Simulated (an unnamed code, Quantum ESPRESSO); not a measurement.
# Mode couplings of Ir (Fm-3m) in a second program

Wanted: phonons, linewidths and couplings of Ir (Fm-3m) from a second program. The first relaxation steps of the session are not shown, so no cell shown is the starting entry, unless a step says so.

Method: DFT PBE, scalar-relativistic, plane waves, PAW, in the first sound run; inputs show where later runs differ, in the unnamed code and Quantum ESPRESSO 7.5.

### Step 1. The cell after earlier relaxation steps

Symmetry: Fm-3m, No. 225, cubic system. Conventional cell: a = 3.876 Å, b = 3.876 Å, c = 3.876 Å, α = 90.00°, β = 90.00°, γ = 90.00°. Ir has 12 Ir at 2.74 Å nearest.

### Step 2. Relaxation

Lattice constant and positions set the bands and the force constants, so the cell is relaxed first. Earlier relaxation steps are not shown.

Input file input.yaml:

```yaml
crystal:
  lattice:
    - [0.0, 1.9380596436, 1.9380596436]
    - [1.9380596436, 0.0, 1.9380596436]
    - [1.9380596436, 1.9380596436, 0.0]
  atoms:
    - { symbol: Ir, position: [0.0, 0.0, 0.0] }
kpoints:
  mp_grid: { grid: [14, 14, 14] }
hamiltonian:
  xc: pbe
scf:
  occupations: { method: gaussian, width: 0.1 }
output:
  forces: true
  stress: true
  eigenvalues: true
relax:
  adjacent_minimum: "off"
  f_tol: 0.005
  max_steps: 80
  cell: { stress_tol: 0.05 }
```

On the command line:

```sh
> dft run input.yaml --threads 4 --pin off --max-ram 8192MiB --backend cpu --events-out ev --progress --plain --runs-dir out
```

Numbers of over 12 decimals in the logs are rounded to 6 here.

What it wrote:

```text
[the first part of the log is left out]
  E_local      = -1092.356783  (includes V_loc(G=0)·N_el)
  E_nonlocal   = 72.524736
  E_hartree    = 417.481710
  E_xc         = -267.825238
  E_vxc        = -299.906952  (∫ρ·V_xc dr)
  E_paw        = -9223.321200  (= ΣΔE_a)
  E_vpaw       = -231.755730  (= ΣTr[D̂ρ^β])
  E_aug_tail   = 0.000054  (compensation charges beyond the density's cutoff)
  E_ewald      = -2464.190711
  E_smearing   = -0.008067  (= −TS)
  E_closure    = 0.000000  (closes the sum)
  Σ components = -11935.302953   (vs F -11935.302953, Δ=0.00e0)
--- Forces (eV/Å), atoms counted from 1 ---
  atom   1  Ir    -0.00000000    -0.00000000     0.00000000
  max |Σ_I F_I| component: 6.57e-32 eV/Å
--- Stress (GPa, compression-positive) ---
       -0.013439      -0.000000      -0.000000
       -0.000000      -0.013439      -0.000000
       -0.000000      -0.000000      -0.013439
  P = ⅓ Tr σ = -0.0134 GPa (-0.134 kbar)
--- Band table (eV; the first three rows and the last of 104) ---
  k-point 0: bands = ["-67.7785", "-24.2857", "-24.2857", "-24.2857", "14.1633", "21.2800", "21.2800", "21.2800", "23.8690", "23.8690", "38.6978", "44.0706", "44.0706"]
  k-point 1: bands = ["-67.7756", "-24.3228", "-24.2908", "-24.2908", "14.3849", "21.1644", "21.3737", "21.3737", "23.8096", "23.8096", "39.0751", "43.0783", "44.4359"]
  k-point 2: bands = ["-67.7675", "-24.4259", "-24.3051", "-24.3051", "15.0104", "20.9001", "21.5913", "21.5913", "23.7167", "23.7167", "40.0307", "41.2920", "45.4824"]
  k-point 103: bands = ["-67.7005", "-24.8091", "-24.7172", "-24.5606", "18.8674", "19.7021", "21.0116", "23.4539", "26.4522", "32.9913", "32.9978", "34.6404", "38.0230"]
--- Relaxed structure (3 steps of the walk, 2 accepted, 1 SCFs on fresh bases) ---
  F+E_penalty+E_count = -11935.30295294 eV   max|allowed force component| = 0.000e0 eV/Å   (the final SCF, on the basis selected at the relaxed cell)
  cell:  # Å, volume = 14.5062 Å³
    - [0, 1.935716, 1.935716]
    - [1.935716, 0, 1.935716]
    - [1.935716, 1.935716, 0]
  atoms:
    - { symbol: Ir, position: [0.0, 0.0, 0.0] }
```

Run time: 1.7 s. Hardware: 4 threads of Arm Neoverse V1, shared host; peak memory 0.29 GiB.

Step by step:

```tsv
step	energy less that of the first step (eV)	largest force component (eV/Å)	pressure (GPa)	volume (Å³)
1	0.0000	0.0000	-1.26	14.56
2	0.0005	0.0000	2.46	14.40
3	-0.0002	0.0000	-0.02	14.51
4	-0.0002	0.0000	-0.01	14.51
```

The log counts 1 steps on a newly chosen plane-wave basis, not all of them marked here; energy and pressure can jump at such steps. Relaxation step 2 was tried and not accepted.

```tsv
conventional cell, symmetrised	before	after	change
a (Å)	3.876	3.871	-0.1 %
b (Å)	3.876	3.871	-0.1 %
c (Å)	3.876	3.871	-0.1 %
volume (Å³/atom)	14.56	14.51	-0.4 %
```

Final coordinates:

```xyz
1
Lattice="0.0000 1.9357 1.9357 1.9357 0.0000 1.9357 1.9357 1.9357 0.0000" Properties=species:S:1:pos:R:3 pbc="T T T"
Ir    0.0000    0.0000    0.0000
```

This step gave:

| Quantity | Value |
| --- | --- |
| pressure | -0.01344 GPa |
| volume per atom | 14.51 Å³ |
| metallic on mesh | yes |
| gap on the k-mesh | 0 eV |

The largest force is now zero by symmetry and the largest stress component 0.013 GPa.

### Step 3. Ground state with pw.x

ph.x needs a tightly converged ground state on the same k mesh; the cell is that of the step before.

This step: DFT PBE, scalar-relativistic, plane waves, GBRV ultrasoft pseudopotentials (Quantum ESPRESSO 7.5).

Input file pw.in:

```
&control
   calculation = 'scf'
   prefix = 'x'
   outdir = './tmp'
   pseudo_dir = './pseudo'
   tprnfor = .true.
   tstress = .true.
/
&system
   ibrav = 0
   nat = 1
   ntyp = 1
   ecutwfc = 45.0
   ecutrho = 360.0
   occupations = 'smearing'
   smearing = 'fd'
   degauss = 0.00734986
   nbnd = 15
/
&electrons
   conv_thr = 1.0d-11
   mixing_beta = 0.5
/
ATOMIC_SPECIES
 Ir    192.2170  Ir.upf
CELL_PARAMETERS angstrom
     0.000000000    1.935715869    1.935715869
     1.935715869    0.000000000    1.935715869
     1.935715869    1.935715869    0.000000000
ATOMIC_POSITIONS crystal
 Ir     0.000000000   0.000000000   0.000000000
K_POINTS automatic
 12 12 12 0 0 0
```

On the command line:

```sh
> OMP_NUM_THREADS=1 mpirun -n 4 pw.x -nk 4 -in pw.in > pw.x.log
```

What it wrote:

```text
Program PWSCF v.7.5

     This program is part of the open-source Quantum ESPRESSO suite
     for quantum simulation of materials; please cite
         "P. Giannozzi et al., J. Phys.:Condens. Matter 21 395502 (2009);
         "P. Giannozzi et al., J. Phys.:Condens. Matter 29 465901 (2017);
         "P. Giannozzi et al., J. Chem. Phys. 152 154105 (2020);
     in publications or presentations arising from this work. More details at

     Message from routine setup:
     using ibrav=0 with symmetry is DISCOURAGED, use correct ibrav instead

     G-vector sticks info
     --------------------
     sticks:   dense  smooth     PW     G-vecs:    dense   smooth      PW
     Sum         673     337    121                11311     4015     821

     Using Slab Decomposition

     bravais-lattice index     =            0
     lattice parameter (alat)  =       5.1732  a.u.
     unit-cell volume          =      97.8930 (a.u.)^3
     number of atoms/cell      =            1
     number of atomic types    =            1
     number of electrons       =        15.00
     number of Kohn-Sham states=           15
     kinetic-energy cutoff     =      45.0000  Ry
     charge density cutoff     =     360.0000  Ry
     scf convergence threshold =      1.0E-11
     mixing beta               =       0.5000
     number of iterations used =            8  plain     mixing
     Exchange-correlation= SLA  PW   PBE  PBE
                           (   1   4   3   4   0   0   0)

     celldm(1)=   5.173155  celldm(2)=   0.000000  celldm(3)=   0.000000
     celldm(4)=   0.000000  celldm(5)=   0.000000  celldm(6)=   0.000000

     crystal axes: (cart. coord. in units of alat)
               a(1) = (   0.000000   0.707107   0.707107 )
               a(2) = (   0.707107   0.000000   0.707107 )
               a(3) = (   0.707107   0.707107   0.000000 )

     reciprocal axes: (cart. coord. in units 2 pi/alat)
               b(1) = ( -0.707107  0.707107  0.707107 )
               b(2) = (  0.707107 -0.707107  0.707107 )
               b(3) = (  0.707107  0.707107 -0.707107 )

     PseudoPot. # 1 for Ir read from file:
     ./pseudo/Ir.upf
     Pseudo is Ultrasoft + core correction, Zval = 15.0
     Using radial grid of  983 points,  7 beta functions with:
                l(1) =   0
                l(2) =   0
                l(3) =   1
                l(4) =   1
                l(5) =   1
                l(6) =   2
                l(7) =   2
     Q(r) pseudized with  8 coefficients,  rinner =    1.400   1.400   1.400
                                                       1.400   1.400

     atomic species   valence    mass     pseudopotential
     Ir               15.00   192.21700     Ir( 1.00)

     48 Sym. Ops., with inversion, found

   Cartesian axes

     site n.     atom                  positions (alat units)
         1        Ir     tau(   1) = (   0.0000000   0.0000000   0.0000000  )

     number of k points=    72  Fermi-Dirac smearing, width (Ry)=  0.0073
                       cart. coord. in units 2pi/alat
        k(    1) = (   0.0000000   0.0000000   0.0000000), wk =   0.0011574
        k(    2) = (   0.0589256   0.0589256  -0.0589256), wk =   0.0092593
        k(    3) = (   0.1178511   0.1178511  -0.1178511), wk =   0.0092593
        k(    4) = (   0.1767767   0.1767767  -0.1767767), wk =   0.0092593
        k(    5) = (   0.2357023   0.2357023  -0.2357023), wk =   0.0092593
        k(    6) = (   0.2946278   0.2946278  -0.2946278), wk =   0.0092593
        k(    7) = (  -0.3535534  -0.3535534   0.3535534), wk =   0.0046296
        k(    8) = (   0.1178511   0.0000000  -0.0000000), wk =   0.0069444
        k(    9) = (   0.1767767   0.0589256  -0.0589256), wk =   0.0277778
        k(   10) = (   0.2357023   0.1178511  -0.1178511), wk =   0.0277778
        k(   11) = (   0.2946278   0.1767767  -0.1767767), wk =   0.0277778
        k(   12) = (   0.3535534   0.2357023  -0.2357023), wk =   0.0277778
        k(   13) = (  -0.2946278  -0.4124790   0.4124790), wk =   0.0277778
        k(   14) = (  -0.2357023  -0.3535534   0.3535534), wk =   0.0277778
        k(   15) = (  -0.1767767  -0.2946278   0.2946278), wk =   0.0277778
        k(   16) = (  -0.1178511  -0.2357023   0.2357023), wk =   0.0277778
[...]
k(   65) = (  -0.2357023  -0.4714045   0.7071068), wk =   0.0277778
        k(   66) = (  -0.1767767  -0.4124790   0.6481812), wk =   0.0555556
        k(   67) = (  -0.1178511  -0.3535534   0.5892557), wk =   0.0277778
        k(   68) = (  -0.1178511  -0.4714045   0.7071068), wk =   0.0277778
        k(   69) = (  -0.0589256  -0.4124790   0.6481812), wk =   0.0555556
        k(   70) = (   0.0000000  -0.3535534   0.5892557), wk =   0.0277778
        k(   71) = (  -0.7071068   0.2357023   0.0000000), wk =   0.0138889
        k(   72) = (  -0.7071068   0.3535534   0.0000000), wk =   0.0069444

     Dense  grid:    11311 G-vectors     FFT dimensions: (  32,  32,  32)

     Smooth grid:     4015 G-vectors     FFT dimensions: (  24,  24,  24)

     Initial potential from superposition of free atoms

     starting charge      14.5000, renormalised to      15.0000

     negative rho (up, down):  3.758E-01 0.000E+00
     Starting wfcs are   12 randomized atomic wfcs +    3 random wfcs

     Self-consistent Calculation

     iteration #  1     ecut=    45.00 Ry     beta= 0.50
     Davidson diagonalization with overlap
     ethr =  1.00E-02,  avg # of iterations =  6.3

     negative rho (up, down):  3.300E-01 0.000E+00

     total energy              =    -181.66538166 Ry
     estimated scf accuracy    <       0.68050935 Ry

     iteration #  2     ecut=    45.00 Ry     beta= 0.50
     Davidson diagonalization with overlap
     ethr =  4.54E-03,  avg # of iterations =  2.4

     negative rho (up, down):  3.231E-01 0.000E+00

     total energy              =    -181.78155098 Ry
     estimated scf accuracy    <       0.00472387 Ry

     iteration #  3     ecut=    45.00 Ry     beta= 0.50
     Davidson diagonalization with overlap
     ethr =  3.15E-05,  avg # of iterations =  3.5

     negative rho (up, down):  3.195E-01 0.000E+00

     total energy              =    -181.78231738 Ry
     estimated scf accuracy    <       0.00074111 Ry

     iteration #  4     ecut=    45.00 Ry     beta= 0.50
     Davidson diagonalization with overlap
     ethr =  4.94E-06,  avg # of iterations =  2.3

     negative rho (up, down):  3.195E-01 0.000E+00

     total energy              =    -181.78237531 Ry
     estimated scf accuracy    <       0.00001915 Ry

[...]
-25.1913 -25.1607 -25.1607  13.7670  20.1109  20.6312  20.6312  22.6455
    23.1014  34.7665  38.5576  42.4044  43.4304  43.4304  50.9651

          k = 0.1768 0.0589-0.0589 (   511 PWs)   bands (ev):

   -25.2922 -25.1834 -25.1739  14.4241  19.7839  20.8883  20.9091  22.3563
    23.1978  34.7663  39.5967  40.7901  43.9839  44.5976  50.7928

          k = 0.2357 0.1179-0.1179 (   502 PWs)   bands (ev):

   -25.4555 -25.2112 -25.1958  15.4398  19.5625  20.8937  21.0736  22.5848
    23.4928  34.7658  38.6337  40.6975  44.9687  45.8130  48.6463

          k = 0.2946 0.1768-0.1768 (   504 PWs)   bands (ev):

   -25.6309 -25.2367 -25.2253  16.2981  19.9689  20.5475  20.9451  23.5395
    24.1384  34.7628  36.2287  39.9413  44.7272  45.9351  49.2764

          k = 0.3536 0.2357-0.2357 (   496 PWs)   bands (ev):

   -25.7721 -25.2544 -25.2531  16.5734  20.2266  20.7046  21.2327  24.7963
    24.8350  33.4206  34.7729  38.6435  43.3700  44.5166  50.9776

          k =-0.2946-0.4125 0.4125 (   495 PWs)   bands (ev):

   -25.8436 -25.2750 -25.2561  16.5857  20.0822  20.5399  22.3835  25.0137
    26.0333  31.2806  34.7697  38.0511  42.8887  42.9179  52.7556

          k =-0.2357-0.3536 0.3536 (   496 PWs)   bands (ev):

   -25.8282 -25.2817 -25.2450  16.5964  20.1460  20.5367  22.2019  24.5855
    25.9905  31.8391  34.7701  38.1730  42.4777  43.8326  51.6539

          k =-0.1768-0.2946 0.2946 (   502 PWs)   bands (ev):

   -25.7298 -25.2722 -25.2226  16.5515  20.3746  20.7065  20.8778  23.7122
    25.1303  34.3808  34.7861  39.0136  43.2936  46.0643  48.6903

          k =-0.1179-0.2357 0.2357 (   503 PWs)   bands (ev):

   -25.5732 -25.2485 -25.1949  16.0851  19.7986  20.7168  20.9703  22.7986
    24.1682  34.7645  37.0615  40.3786  44.6883  46.0750  48.8835

          k =-0.0589-0.1768 0.1768 (   507 PWs)   bands (ev):

[...]
k =-0.0000-0.1179 0.1179 (   513 PWs)   bands (ev):

[...]
k = 0.2357 0.0000-0.0000 (   504 PWs)   bands (ev):

[...]
k = 0.2946 0.0589-0.0589 (   504 PWs)   bands (ev):

[...]
k = 0.3536 0.1179-0.1179 (   503 PWs)   bands (ev):

[...]
k = 0.4125 0.1768-0.1768 (   503 PWs)   bands (ev):

[...]
k =-0.2357-0.4714 0.4714 (   508 PWs)   bands (ev):

[...]
k =-0.1768-0.4125 0.4125 (   499 PWs)   bands (ev):

[...]
k =-0.1179-0.3536 0.3536 (   502 PWs)   bands (ev):

[...]
k =-0.0589-0.2946 0.2946 (   504 PWs)   bands (ev):

[...]
k = 0.0000-0.2357 0.2357 (   503 PWs)   bands (ev):

[...]
k = 0.3536 0.0000 0.0000 (   504 PWs)   bands (ev):

[...]
k = 0.4125 0.0589-0.0589 (   497 PWs)   bands (ev):

[...]
k = 0.4714 0.1179-0.1179 (   500 PWs)   bands (ev):

[...]
k =-0.1768-0.5303 0.5303 (   497 PWs)   bands (ev):

[...]
k =-0.1179-0.4714 0.4714 (   505 PWs)   bands (ev):

[...]
k =-0.0589-0.4125 0.4125 (   501 PWs)   bands (ev):

[...]
k = 0.0000-0.3536 0.3536 (   500 PWs)   bands (ev):

[...]
k = 0.4714 0.0000-0.0000 (   500 PWs)   bands (ev):

[...]
k = 0.5303 0.0589-0.0589 (   493 PWs)   bands (ev):

[...]
k =-0.1179-0.5893 0.5893 (   489 PWs)   bands (ev):

[...]
k =-0.0589-0.5303 0.5303 (   496 PWs)   bands (ev):

[...]
k = 0.5893 0.0000-0.0000 (   488 PWs)   bands (ev):

[...]
k = 0.0000-0.5893 0.5893 (   494 PWs)   bands (ev):

[...]
k =-0.7071 0.0000 0.0000 (   492 PWs)   bands (ev):

[...]
k = 0.2357 0.1179 0.0000 (   508 PWs)   bands (ev):

[...]
k = 0.2946 0.1768-0.0589 (   502 PWs)   bands (ev):

[...]
k = 0.3536 0.2357-0.1179 (   502 PWs)   bands (ev):

[...]
k = 0.3536 0.1179 0.0000 (   504 PWs)   bands (ev):

[...]
k = 0.4125 0.1768-0.0589 (   499 PWs)   bands (ev):

[...]
k = 0.0000-0.2357 0.3536 (   497 PWs)   bands (ev):

[...]
k = 0.4714 0.1179-0.0000 (   491 PWs)   bands (ev):

[...]
k =-0.1179-0.5893 0.7071 (   492 PWs)   bands (ev):

[...]
k =-0.0589-0.5303 0.6482 (   492 PWs)   bands (ev):

[...]
k =-0.0000-0.4714 0.5893 (   491 PWs)   bands (ev):

[...]
k =-0.7071 0.1179-0.0000 (   486 PWs)   bands (ev):

[...]
k =-0.2357-0.4714 0.7071 (   501 PWs)   bands (ev):

   -25.6831 -25.4406 -25.3081  18.1022  18.5916  19.6948  22.9458  23.6477
    27.0076  34.7546  35.4521  37.7728  40.4260  46.3617  46.8529

          k =-0.1768-0.4125 0.6482 (   496 PWs)   bands (ev):

   -25.7017 -25.5040 -25.3370  18.3519  18.8477  19.6332  22.6059  24.4448
    28.6526  33.2892  34.7709  36.9807  39.5760  45.4432  48.4889

          k =-0.1179-0.3536 0.5893 (   500 PWs)   bands (ev):

   -25.7060 -25.5277 -25.3495  18.5434  18.5968  20.0095  22.3246  24.7456
    30.6441  30.8852  34.7680  37.3208  38.8924  44.9394  49.5352

          k =-0.1179-0.4714 0.7071 (   499 PWs)   bands (ev):

   -25.7161 -25.4959 -25.3832  17.8097  18.2727  20.5557  23.3377  24.9329
    28.9643  33.8190  34.7775  35.5747  38.3021  47.4687  47.7216

          k =-0.0589-0.4125 0.6482 (   497 PWs)   bands (ev):

   -25.6761 -25.5665 -25.3944  18.0558  18.7681  20.1474  22.6912  25.2392
    30.9927  32.2183  34.7574  35.0637  37.7866  47.0732  49.1987

          k = 0.0000-0.3536 0.5893 (   499 PWs)   bands (ev):

   -25.6463 -25.5974 -25.3742  18.3618  19.1835  19.4794  22.5341  24.9306
    30.0567  33.9844  34.1907  34.7801  38.5890  46.6258  48.6126

          k =-0.7071 0.2357 0.0000 (   490 PWs)   bands (ev):

   -25.7225 -25.5161 -25.4160  17.5972  18.1570  21.1975  23.1866  25.5514
    30.8291  32.4238  34.6190  34.7729  37.0885  48.2027  49.2906

          k =-0.7071 0.3536 0.0000 (   488 PWs)   bands (ev):

   -25.6199 -25.6199 -25.4177  18.1259  19.4559  19.4559  22.4152  25.5527
    32.1598  33.0543  33.0543  34.7726  37.1951  48.7523  48.7523

     the Fermi energy is    24.1175 ev

!    total energy              =    -181.78238092 Ry
     estimated scf accuracy    <          3.5E-12 Ry
     smearing contrib. (-TS)   =      -0.00166995 Ry
     internal energy E=F+TS    =    -181.78071098 Ry

     The total energy is F=E-TS. E is the sum of the following terms:
     one-electron contribution =      -8.39683504 Ry
     hartree contribution      =      18.02417519 Ry
     xc contribution           =     -50.40181493 Ry
     ewald contribution        =    -141.00623620 Ry

     convergence has been achieved in   8 iterations

     negative rho (up, down):  3.197E-01 0.000E+00

     Forces acting on atoms (cartesian axes, Ry/au):

     atom    1 type  1   force =     0.00000000    0.00000000    0.00000000

     Total force =     0.000000     Total SCF correction =     0.000000

     Computing stress (Cartesian axis) and pressure

     negative rho (up, down):  3.197E-01 0.000E+00
          total   stress  (Ry/bohr**3)                   (kbar)     P=       -4.19
  -0.00002849   0.00000000   0.00000000           -4.19        0.00        0.00
  -0.00000000  -0.00002849   0.00000000           -0.00       -4.19        0.00
   0.00000000   0.00000000  -0.00002849            0.00        0.00       -4.19

     Writing all to output data dir ./tmp/x.save/ :
     XML data file, charge density, pseudopotentials, collected wavefunctions

   JOB DONE.
```

Numbers from this step:

| Quantity | Value |
| --- | --- |
| pressure | -0.4190 GPa |

With these potentials, mesh and smearing the cell is at -0.42 GPa.

(Part 1 of 4 ends here.)

[Logs are printed without paths, hosts, clocks, repeated set-up lines and the standing remarks that a program may print on its own settings, such as how far it seeks lower states.]

[Hosts, paths, dates, database ids (printed as entryN), source tags and the programs' standing remarks are cut or masked in the printed files.]
